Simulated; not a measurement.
# Simulated STM of H2CO on Ru(0001), hcp site, part 2 of 3

Aim: Tersoff-Hamann images and vacuum spectra of H2CO on Ru(0001), hcp site.

Plane-wave DFT, PBE-D3(BJ), built-in PAW (the session's first sound run).

So far, work function, upper face (eV): step 2 (relaxation) 4.72.

## (3) Images and spectra

This step: plane-wave DFT, PBE-D3(BJ), built-in PAW; Tersoff-Hamann images.

In the Tersoff-Hamann model the current follows the density of the states between the Fermi level and the bias, at the tip's place. That density is a faint tail, so the mesh is dense, empty bands are added and converged tightly, and narrow windows give the spectrum.

File input.yaml:

```yaml
crystal:
  lattice:
    - [8.1, 0.0, 0.0]
    - [4.05, 7.0148057707, 0.0]
    - [0.0, 0.0, 23.5768]
  atoms:
    - { symbol: Ru, position: [-1.7e-09, 0.0, 0.3605239049] }
    - { symbol: Ru, position: [3.3e-09, 0.33333333, 0.3605239049] }
    - { symbol: Ru, position: [-1.7e-09, 0.66666667, 0.3605239049] }
    - { symbol: Ru, position: [0.3333333333, 0.0, 0.3605239049] }
    - { symbol: Ru, position: [0.3333333333, 0.33333333, 0.3605239049] }
    - { symbol: Ru, position: [0.3333333283, 0.66666667, 0.3605239049] }
    - { symbol: Ru, position: [0.6666666683, 0.0, 0.3605239049] }
    - { symbol: Ru, position: [0.6666666683, 0.33333333, 0.3605239049] }
    - { symbol: Ru, position: [0.6666666683, 0.66666667, 0.3605239049] }
    - { symbol: Ru, position: [0.222505172, 0.2216563227, 0.447866265] }
    - { symbol: Ru, position: [0.2227921202, 0.5557256286, 0.4485617403] }
    - { symbol: Ru, position: [0.2218439963, 0.8883202876, 0.4476304485] }
    - { symbol: Ru, position: [0.5554563192, 0.2238202666, 0.4485533167] }
    - { symbol: Ru, position: [0.555298308, 0.5560700507, 0.4482092053] }
    - { symbol: Ru, position: [0.5565023828, 0.8883202876, 0.4476304485] }
    - { symbol: Ru, position: [0.8873900809, 0.2238202666, 0.4485533167] }
    - { symbol: Ru, position: [0.8881489179, 0.5557256286, 0.4485617403] }
    - { symbol: Ru, position: [0.8883287366, 0.8900091935, 0.4490024898] }
    - { symbol: Ru, position: [-0.0021938824, -0.0003178466, 0.5358687614] }
    - { symbol: Ru, position: [0.0018109715, 0.3363502281, 0.5371967449] }
    - { symbol: Ru, position: [-0.0037559829, 0.6741786324, 0.5354524817] }
    - { symbol: Ru, position: [0.334414685, -0.0021627032, 0.5369990395] }
    - { symbol: Ru, position: [0.3285054671, 0.3363502281, 0.5371967449] }
    - { symbol: Ru, position: [0.3341082072, 0.6674961622, 0.5360268853] }
    - { symbol: Ru, position: [0.6691783956, -0.0003178466, 0.5358687614] }
    - { symbol: Ru, position: [0.6655986921, 0.3354692825, 0.5363569464] }
    - { symbol: Ru, position: [0.6650622973, 0.6674961622, 0.5360268853] }
    - { symbol: O, position: [0.1775753878, 0.3115158912, 0.6092527339] }
    - { symbol: C, position: [0.2762946627, 0.1140773412, 0.6206064751] }
    - { symbol: H, position: [0.1850488526, 0.0718802063, 0.6436942606] }
    - { symbol: H, position: [0.4097376077, 0.0718802063, 0.6436942606] }
kpoints:
  mp_grid: { grid: [12, 12, 1] }
hamiltonian:
  xc: pbe
  dispersion: d3bj
scf:
  occupations: { method: fermi_dirac, width: 0.05 }
  convergence: { dr2_threshold: 1.0e-09 }
  n_extra_bands: 55
efield:
  axis: 3
  dipole_correction: true
  ramp_position: 0.97
  ramp_width: 0.06
output:
  band_densities:
    - { e_range: [-0.1, 0] }
    - { e_range: [-0.5, 0] }
    - { e_range: [-1.0, 0] }
    - { e_range: [0, 0.1] }
    - { e_range: [0, 0.5] }
    - { e_range: [0, 1.0] }
    - { e_range: [-2.0, -1.8] }
    - { e_range: [-1.8, -1.6] }
    - { e_range: [-1.6, -1.4] }
    - { e_range: [-1.4, -1.2] }
    - { e_range: [-1.2, -1.0] }
    - { e_range: [-1.0, -0.8] }
    - { e_range: [-0.8, -0.6] }
    - { e_range: [-0.6, -0.4] }
    - { e_range: [-0.4, -0.2] }
    - { e_range: [-0.2, 0.0] }
    - { e_range: [0.0, 0.2] }
    - { e_range: [0.2, 0.4] }
    - { e_range: [0.4, 0.6] }
    - { e_range: [0.6, 0.8] }
    - { e_range: [0.8, 1.0] }
    - { e_range: [1.0, 1.2] }
    - { e_range: [1.2, 1.4] }
    - { e_range: [1.4, 1.6] }
    - { e_range: [1.6, 1.8] }
    - { e_range: [1.8, 2.0] }
  band_residual_tolerance: 0.0001
  dos: { projected: true, e_range: [-5, 4] }
  write_potential: true
  write_density: true
  volumetric_format: npy
basis:
  ecutwfc: "600 eV"
```

Command:

```
$ dft run input.yaml --threads 4 --pin off --max-ram 12288MiB --backend cpu --events-out ev --progress --plain --runs-dir out
```

Numbers of over 12 decimals in the logs are rounded to 6 here.

The program printed:

```text
[...]
Crystal: 31 atoms, lattice volume = 1339.632 Å³
Basis set: ecut = 600 eV, 44651 PW (Γ)
Bands: 277, of which v1, the nominal top of the filled ones, is band 222 counted from 1 (221 counted from 0)
Symmetry: 2 space group operations
[...]
k-points: 43 of 144 (time reversal used)
[...]
SCF iter   1: F=—  HF=-159568.318789 eV  |F-HF|=—  |Δ(HF+E_count)|=         —  Δρ=9.59e-3  dr2=3.80e0  ethr=1.77e-3  p=0.120 e·Å  D=1.62e-2 V/Å  ΔV_dip=-0.38 eV  dr2_dipole=3.31e-1  V_vac-E_F(+/−)=4.24/4.63 eV  ⟨swp⟩=10.0  Hψ=46424  notcnv=0  defer=506
[...]
SCF iter  12: F=-159568.141759 eV  HF=-159568.141759 eV  |F-HF|=1.22e-9  |Δ(HF+E_count)|=   1.22e-9  Δρ=1.80e-7  dr2=7.54e-10  ethr=1.00e-12  p=0.084 e·Å  D=1.14e-2 V/Å  ΔV_dip=-0.27 eV  dr2_dipole=8.93e-12  V_vac-E_F(+/−)=4.73/4.99 eV  ⟨swp⟩=69.9  Hψ=65647  notcnv=0
SCF 1 converged in 12 iterations: F = -159568.141759 eV  dr2 = 7.54e-10
[...]
NSCF: frozen V_eff on 43 k-points
efield: sawtooth ramp at fractional position 0.9700 (kept from the solve that this one continues, or follows in the run), width 0.0600; the density the first Hamiltonian is built on has a dipole p = 0.084 e·Å; the dipole correction subtracts the counter field D = 1.14e-2 V/Å, which shifts the + side's vacuum level by -0.27 eV against the − side's; the planar-averaged density in the ramp window peaks in size at 1.1e-6 e/Å³
WARN: The input density's exchange-correlation potential varies sharply where the density is thin. Do not read a vacuum level from v_tot or v_xc, or from such a field of the output density. On a cell that repeats whose density bears no net charge and no dipole along the vacuum's axis use v_es (v_loc + v_h of the components); under efield.dipole_correction with no amplitude use v_es + v_field, which holds any external [...]
SCF converged after 12 iterations
the last check of whether an eigenvalue changes by more than its tolerance under the output density was not made (no_room)
Free energy (F): -159568.141759 eV
[...]
Internal energy: -159567.930542 eV  (E = F + TS)
E sigma→0 (E₀):  -159568.036151 eV
Entropy (-TS):   -0.211217 eV (-6.813 meV/atom)
Fermi energy:    3.154307 eV
Dipole field:    D = 0.011356 V/Å  (p = 0.084069 e·Å, saw-weighted, corrected)
Work function:   Φ+ = 4.7270 eV   Φ− = 4.9947 eV
[...]
--- Band table (eV; the first three rows and the last of 43) ---
  k-point 0: bands = [... 218 lower, 3.4412, 3.4436, 3.4618, 3.4712, 3.5297, 3.5369, 3.5641, 3.5730, ... 51 higher]
  k-point 1: bands = [... 218 lower, 3.1987, 3.3368, 3.3457, 3.4119, 3.4798, 3.5143, 3.5452, 3.5476, ... 51 higher]
  k-point 2: bands = [... 218 lower, 3.0712, 3.1513, 3.1563, 3.2376, 3.4648, 3.4883, 3.4897, 3.5105, ... 51 higher]
  k-point 42: bands = [... 218 lower, 2.7632, 2.7724, 2.7804, 2.9230, 3.1103, 3.1647, 3.2456, 3.3283, ... 51 higher]
--- Band densities, each state counted as filled ---
  window                                       electrons  max residual (eV)  cut levels
  e_range: [-0.1, 0]                            2.319444             1.8e-6           0
  e_range: [-0.5, 0]                           11.722222             1.8e-6           0
  e_range: [-1, 0]                             31.347222             1.8e-6           0
  e_range: [0, 0.1]                             2.708333             5.3e-6           0
  e_range: [0, 0.5]                            17.375000             3.5e-5           0
  e_range: [0, 1]                              39.486111             3.5e-5           0
  e_range: [-2, -1.8]                           9.819444             9.7e-7           0
  e_range: [-1.8, -1.6]                         7.847222             1.1e-6           0
  e_range: [-1.6, -1.4]                         6.791667             1.4e-6           0
  e_range: [-1.4, -1.2]                         6.541667             1.6e-6           0
  e_range: [-1.2, -1]                           7.486111             1.3e-6           0
  e_range: [-1, -0.8]                           8.625000             1.5e-6           0
  e_range: [-0.8, -0.6]                         8.055556             1.7e-6           0
  e_range: [-0.6, -0.4]                         4.958333             1.7e-6           0
  e_range: [-0.4, -0.2]                         5.111111             1.7e-6           0
  e_range: [-0.2, 0]                            4.597222             1.8e-6           0
  e_range: [0, 0.2]                             5.361111             5.3e-6           0
  e_range: [0.2, 0.4]                           6.472222             6.5e-6           0
  e_range: [0.4, 0.6]                          11.611111             3.5e-5           0
  e_range: [0.6, 0.8]                           7.638889             3.5e-5           0
  e_range: [0.8, 1]                             8.402778             3.5e-5           0
  e_range: [1, 1.2]                             8.750000             3.5e-5           0
  e_range: [1.2, 1.4]                           7.680556             3.5e-5           0
  e_range: [1.4, 1.6]                           7.972222             7.4e-6           0
  e_range: [1.6, 1.8]                           5.347222             6.8e-6           0
  e_range: [1.8, 2]                             3.083333             5.7e-6           0
```

Wall time 75 min (4 threads of Arm Neoverse V2, shared host); peak memory 11 GiB; 4.8 h of CPU time.

Numbers from this step:

```
energy at zero smearing        : -159568.0362 eV
work function, upper face      : 4.727 eV
work function, lower face      : 4.995 eV
dipole along the normal        : 0.08407 e·Å
decay constant at -0.1 V       : 1.200 Å⁻¹
decay constant at -0.5 V       : 1.235 Å⁻¹
decay constant at -1 V         : 1.260 Å⁻¹
decay constant at +0.1 V       : 1.183 Å⁻¹
decay constant at +0.5 V       : 1.170 Å⁻¹
decay constant at +1 V         : 1.142 Å⁻¹
step between the vacuum levels : -0.2677 eV
```

Tip height over the top atom over a1 and a2. Constant current at the density 1.347e-06 e/Å^3, sample bias +0.1 V.

Ten even steps from '0' (2.20 Å) to '9' (2.78 Å):
```
655567888888765556666666
665556677777665556666666
665555566666655555666666
665555555555555555566666
665555555555555555556666
555555555555555555555555
555555555555555555555555
444444455555555555444444
444444444555555554444444
333333344455555554443333
333322233445555554433222
222222222344555554432222
122221112234455554432211
111211101123445554432110
001111000012344554432100
000111000012334454433210
001111110001234444443210
122333332211234445444321
334555555433233445544332
345677777654334455555443
456788998876544455555544
556789999987655555565555
556789999998765555666655
555678999998765556666666
```
Columns: a1 from 0 to 0.958; rows upwards: a2 from 0 to 0.958.

Tip height over the top atom over a1 and a2. Constant current at the density 3.874e-08 e/Å^3, sample bias +0.1 V.

Values in Å, 12 rows by 16 columns, each cell a mean:
```
4.06 4.05 4.06 4.08 4.11 4.12 4.13 4.11 4.09 4.07 4.05 4.06 4.07 4.08 4.08 4.08
4.07 4.06 4.05 4.05 4.07 4.08 4.09 4.09 4.08 4.06 4.05 4.05 4.06 4.07 4.08 4.08
4.05 4.04 4.04 4.03 4.04 4.05 4.06 4.06 4.06 4.05 4.04 4.03 4.04 4.04 4.05 4.05
4.01 4.01 4.00 4.00 4.01 4.02 4.04 4.04 4.04 4.04 4.03 4.02 4.01 4.00 4.01 4.01
3.95 3.94 3.95 3.95 3.97 3.99 4.01 4.03 4.04 4.04 4.02 4.00 3.98 3.96 3.95 3.95
3.87 3.87 3.87 3.88 3.90 3.92 3.96 3.99 4.02 4.03 4.02 4.00 3.96 3.93 3.90 3.88
3.80 3.80 3.80 3.80 3.82 3.85 3.90 3.94 3.99 4.01 4.01 4.00 3.96 3.92 3.86 3.83
3.79 3.77 3.77 3.77 3.78 3.80 3.84 3.89 3.94 3.98 4.00 3.99 3.97 3.93 3.87 3.83
3.85 3.84 3.85 3.85 3.85 3.85 3.85 3.88 3.92 3.96 3.99 4.00 3.99 3.96 3.91 3.88
3.94 3.95 3.98 3.99 4.00 3.98 3.96 3.94 3.94 3.96 3.99 4.01 4.01 4.00 3.97 3.95
4.00 4.02 4.05 4.08 4.10 4.10 4.07 4.04 4.01 4.00 4.01 4.03 4.04 4.04 4.02 4.01
4.04 4.04 4.07 4.10 4.13 4.14 4.13 4.11 4.07 4.05 4.04 4.05 4.06 4.07 4.06 4.05
```
Columns: a1 from 0 to 0.958; rows upwards: a2 from 0 to 0.958.

Tip height over the top atom over a1 and a2. Constant current at the density 5.281e-06 e/Å^3, sample bias +0.5 V.

Values in Å, 12 rows by 16 columns, each cell a mean:
```
2.51 2.53 2.56 2.60 2.63 2.64 2.64 2.63 2.61 2.57 2.53 2.51 2.49 2.49 2.49 2.49
2.49 2.49 2.50 2.51 2.52 2.53 2.53 2.53 2.52 2.52 2.51 2.50 2.49 2.48 2.48 2.48
2.46 2.46 2.47 2.48 2.48 2.48 2.48 2.48 2.48 2.48 2.48 2.48 2.47 2.47 2.46 2.46
2.42 2.42 2.43 2.45 2.46 2.47 2.47 2.47 2.47 2.47 2.47 2.46 2.45 2.44 2.43 2.42
2.38 2.38 2.39 2.40 2.42 2.44 2.45 2.46 2.46 2.46 2.46 2.45 2.43 2.41 2.39 2.38
2.36 2.36 2.36 2.36 2.37 2.39 2.42 2.44 2.45 2.45 2.45 2.44 2.42 2.39 2.36 2.35
2.36 2.38 2.38 2.37 2.35 2.35 2.38 2.40 2.43 2.44 2.45 2.44 2.41 2.39 2.36 2.35
2.39 2.41 2.43 2.42 2.40 2.38 2.38 2.39 2.41 2.43 2.44 2.44 2.43 2.41 2.38 2.37
2.47 2.50 2.52 2.53 2.52 2.50 2.47 2.44 2.43 2.43 2.44 2.44 2.44 2.43 2.43 2.44
2.55 2.61 2.66 2.67 2.67 2.66 2.63 2.57 2.51 2.47 2.45 2.45 2.45 2.45 2.46 2.49
2.57 2.63 2.71 2.74 2.76 2.76 2.74 2.69 2.61 2.54 2.49 2.47 2.47 2.47 2.48 2.50
2.54 2.59 2.66 2.71 2.74 2.74 2.73 2.71 2.65 2.59 2.53 2.50 2.48 2.48 2.48 2.50
```
Columns: a1 from 0 to 0.958; rows upwards: a2 from 0 to 0.958.

Tip height over the top atom over a1 and a2. Constant current at the density 3.067e-08 e/Å^3, sample bias -0.1 V.

Ten even steps from '0' (3.75 Å) to '9' (4.21 Å):
```
667778889988877766777777
666667778887776666666666
666666667777666666666666
555555555666555555555666
555544455555555444555555
444444444444444444444444
443333344444444443333344
333333333444444433333333
222222233444444443322222
111111223344444443322111
000001122334444443322110
000000012234455544322100
000000001234455554432100
000000001233455555433210
000000001223445555443221
211111112233455555554332
333333333334455566555443
445555555444555666665554
566667766665556666666655
667788888776666666666666
777889999887776667777666
778899999998877777777777
777889999998877777777777
777788999998877777777777
```
Columns: a1 from 0 to 0.958; rows upwards: a2 from 0 to 0.958.

Density over a1 and a2. Constant height 4 Å over the top atom, sample bias +0.5 V.

Ten even steps from '_' (1.22 × 1e-7 e/Å³) to '@' (2.35 × 1e-7 e/Å³):
```
----==++**####%%%%%%%%####**++==----::::::::::::
::----==++++****######****++++==----::::::::::::
::::----====++++++****++++++====----::::::::::::
::::::------========++========------::::::::::::
::::::::::--------========--------::::::::::::::
......::::::::------------------::::::::........
..........::::::::::::----::::::::::::..........
..............::::::::::::::::::::::............
__________........::::::::::::::::........______
______________..........::::::..........________
________________........................________
____________________..................__________
______________________................__________
________________________..............__________
________________________................________
................................................
::::::::::::::::::::............................
------==========------::::..................::::
--==++++********++++==----::::............::::--
==++****##########****++==--::::::......::::::--
==++**##%%%%@@@@%%%%##**++==--::::::::::::::::--
==++**##%%@@@@@@@@@@%%##**++==--::::::::::::::--
--==++##%%@@@@@@@@@@@@%%##++==----::::::::::::--
--==++**##%%%%@@@@@@%%%%##**++==----::::::::::--
```
Columns: a1 from 0 to 0.958; rows upwards: a2 from 0 to 0.958.

Table of local density of states 4 A over the top atom by energy, zero at the Fermi level; values in e/(Å³ eV):

```csv
energy (eV),mean over the cell,over O (atom 28),over C (atom 29),over H (atom 30),over Ru (atom 19)
-1.90,6.4e-8,7.3e-8,2.2e-7,2.4e-7,5.5e-8
-1.70,6.2e-8,6.5e-8,2.2e-7,2.5e-7,5.1e-8
-1.50,7.7e-8,7.8e-8,2.8e-7,3.2e-7,6.1e-8
-1.30,9.6e-8,1.0e-7,3.5e-7,4.0e-7,6.9e-8
-1.10,7.1e-8,7.3e-8,2.3e-7,2.6e-7,5.8e-8
-0.90,1.5e-7,8.6e-8,2.5e-7,3.0e-7,1.4e-7
-0.70,1.5e-7,9.9e-8,3.1e-7,3.7e-7,1.5e-7
-0.50,2.3e-7,1.2e-7,5.1e-7,6.8e-7,2.6e-7
-0.30,2.4e-7,2.1e-7,6.5e-7,7.7e-7,2.4e-7
-0.10,2.4e-7,1.8e-7,4.1e-7,4.7e-7,2.7e-7
-0.05,3.1e-7,1.8e-7,3.5e-7,4.4e-7,3.7e-7
0.05,3.9e-7,2.3e-7,3.3e-7,4.3e-7,4.3e-7
0.10,3.8e-7,2.5e-7,3.8e-7,4.6e-7,4.1e-7
0.30,2.8e-7,2.9e-7,3.7e-7,3.9e-7,2.8e-7
0.50,2.4e-7,2.0e-7,3.5e-7,4.3e-7,2.7e-7
0.70,2.6e-7,1.7e-7,4.1e-7,5.4e-7,2.9e-7
0.90,3.6e-7,4.8e-7,7.3e-7,7.3e-7,3.4e-7
1.10,4.1e-7,3.5e-7,5.3e-7,5.9e-7,4.6e-7
1.30,4.1e-7,6.5e-7,7.0e-7,5.3e-7,4.2e-7
1.50,8.2e-7,9.6e-7,1.3e-6,1.2e-6,8.5e-7
1.70,8.7e-7,1.1e-6,1.0e-6,9.5e-7,8.2e-7
1.90,2.0e-6,2.1e-6,2.2e-6,2.1e-6,2.0e-6
```

States from 0 to 0.1 eV. Table of planar mean of the window's density by height over the top atom:

```csv
height over the top atom (Å),planar mean of the window's density (e/Å³)
1.50,1.4e-5
1.75,7.8e-6
2.00,4.4e-6
2.25,2.4e-6
2.50,1.3e-6
2.75,7.5e-7
3.00,4.1e-7
3.25,2.3e-7
3.50,1.3e-7
3.75,7.0e-8
4.00,3.9e-8
4.25,2.1e-8
4.50,1.2e-8
4.75,6.6e-9
5.00,3.6e-9
5.25,2.0e-9
5.50,1.1e-9
5.75,6.1e-10
6.00,3.3e-10
6.25,1.8e-10
6.50,9.0e-11
6.75,4.3e-11
```

Projected DOS per atom over height of the atomic layer and energy from the Fermi level. Layers: Ru9 Ru9 Ru9 CO H2 from below.

Ten even steps from '_' (0.01 states/eV) to '@' (2.41 states/eV), each cell a mean:
```
__________
____..____
......____
____..____
......____
----==____
++##++____
****++____
##**##____
==----____
--::--..__
##--##____
**--**..__
**--++..__
@@++%%..__
@@**%%..__
++++++..__
--------__
==++==..__
**##**..__
::::::____
--**--____
```
Columns: height of the atomic layer (Å) from 8.5 to 15.2 (not evenly spaced); rows upwards: energy from the Fermi level (eV) from -4.97 to 3.92.

Band density in the ca plane at fractional y = 0.312, with atoms of Ru and O within 0.2 Å of it.

Ten steps, logarithmic in the rise over the least value, from '0' (0.00 × 1e-2 Å⁻³) to '9' (4.41 × 1e-2 Å⁻³), each cell a mean:
```
00123567898523444468876531000000000000000000
00123456765345665456765432100000000000000000
00122344442367776434444432100000000000000000
00122344432357775323444432100000000000000000
00123445653345664335654432100000000000000000
00123567876423443368866542100000000000000000
00124688999622322589987643110000000000000000
00124578988522332589977542110000000000000000
00123456875334554357865432100000000000000000
00123345553356765335544432100000000000000000
00122344432367775323444432100000000000000000
00122345543356776445544432100000000000000000
00123456776334555457766432100000000000000000
00124578899522333468887531000000000000000000
00124688998622322589986421000000000000000000
00124577886434443478984332210000000000000000
00124555664346665336762566531000000000000000
00123454433356786334543899842000000000000000
00124555443356776334543789742000000000000000
00124566774345654346873455421000000000000000
00124677987423432478985321110000000000000000
00124688999622222589987421000000000000000000
```
Columns run along c (16.0 Å, from fractional 0.23 to 0.91 of the cell), rows up along a (8.1 Å). Atoms in or near the plane, at fractional coordinates: Ru at (0.36, 0.00), Ru at (0.36, 0.33), Ru at (0.36, 0.67), Ru at (0.54, 0.00), Ru at (0.54, 0.33), Ru at (0.54, 0.67), O at (0.61, 0.18).

(Continued in part 3 of 3.)

[Logs are printed without paths, hosts, clocks, repeated set-up lines and the standing remarks that a program may print on its own settings, such as how far it seeks lower states.]

[Hosts, paths, dates, database ids (printed as entryN), source tags and the programs' standing remarks are cut or masked in the printed files.]
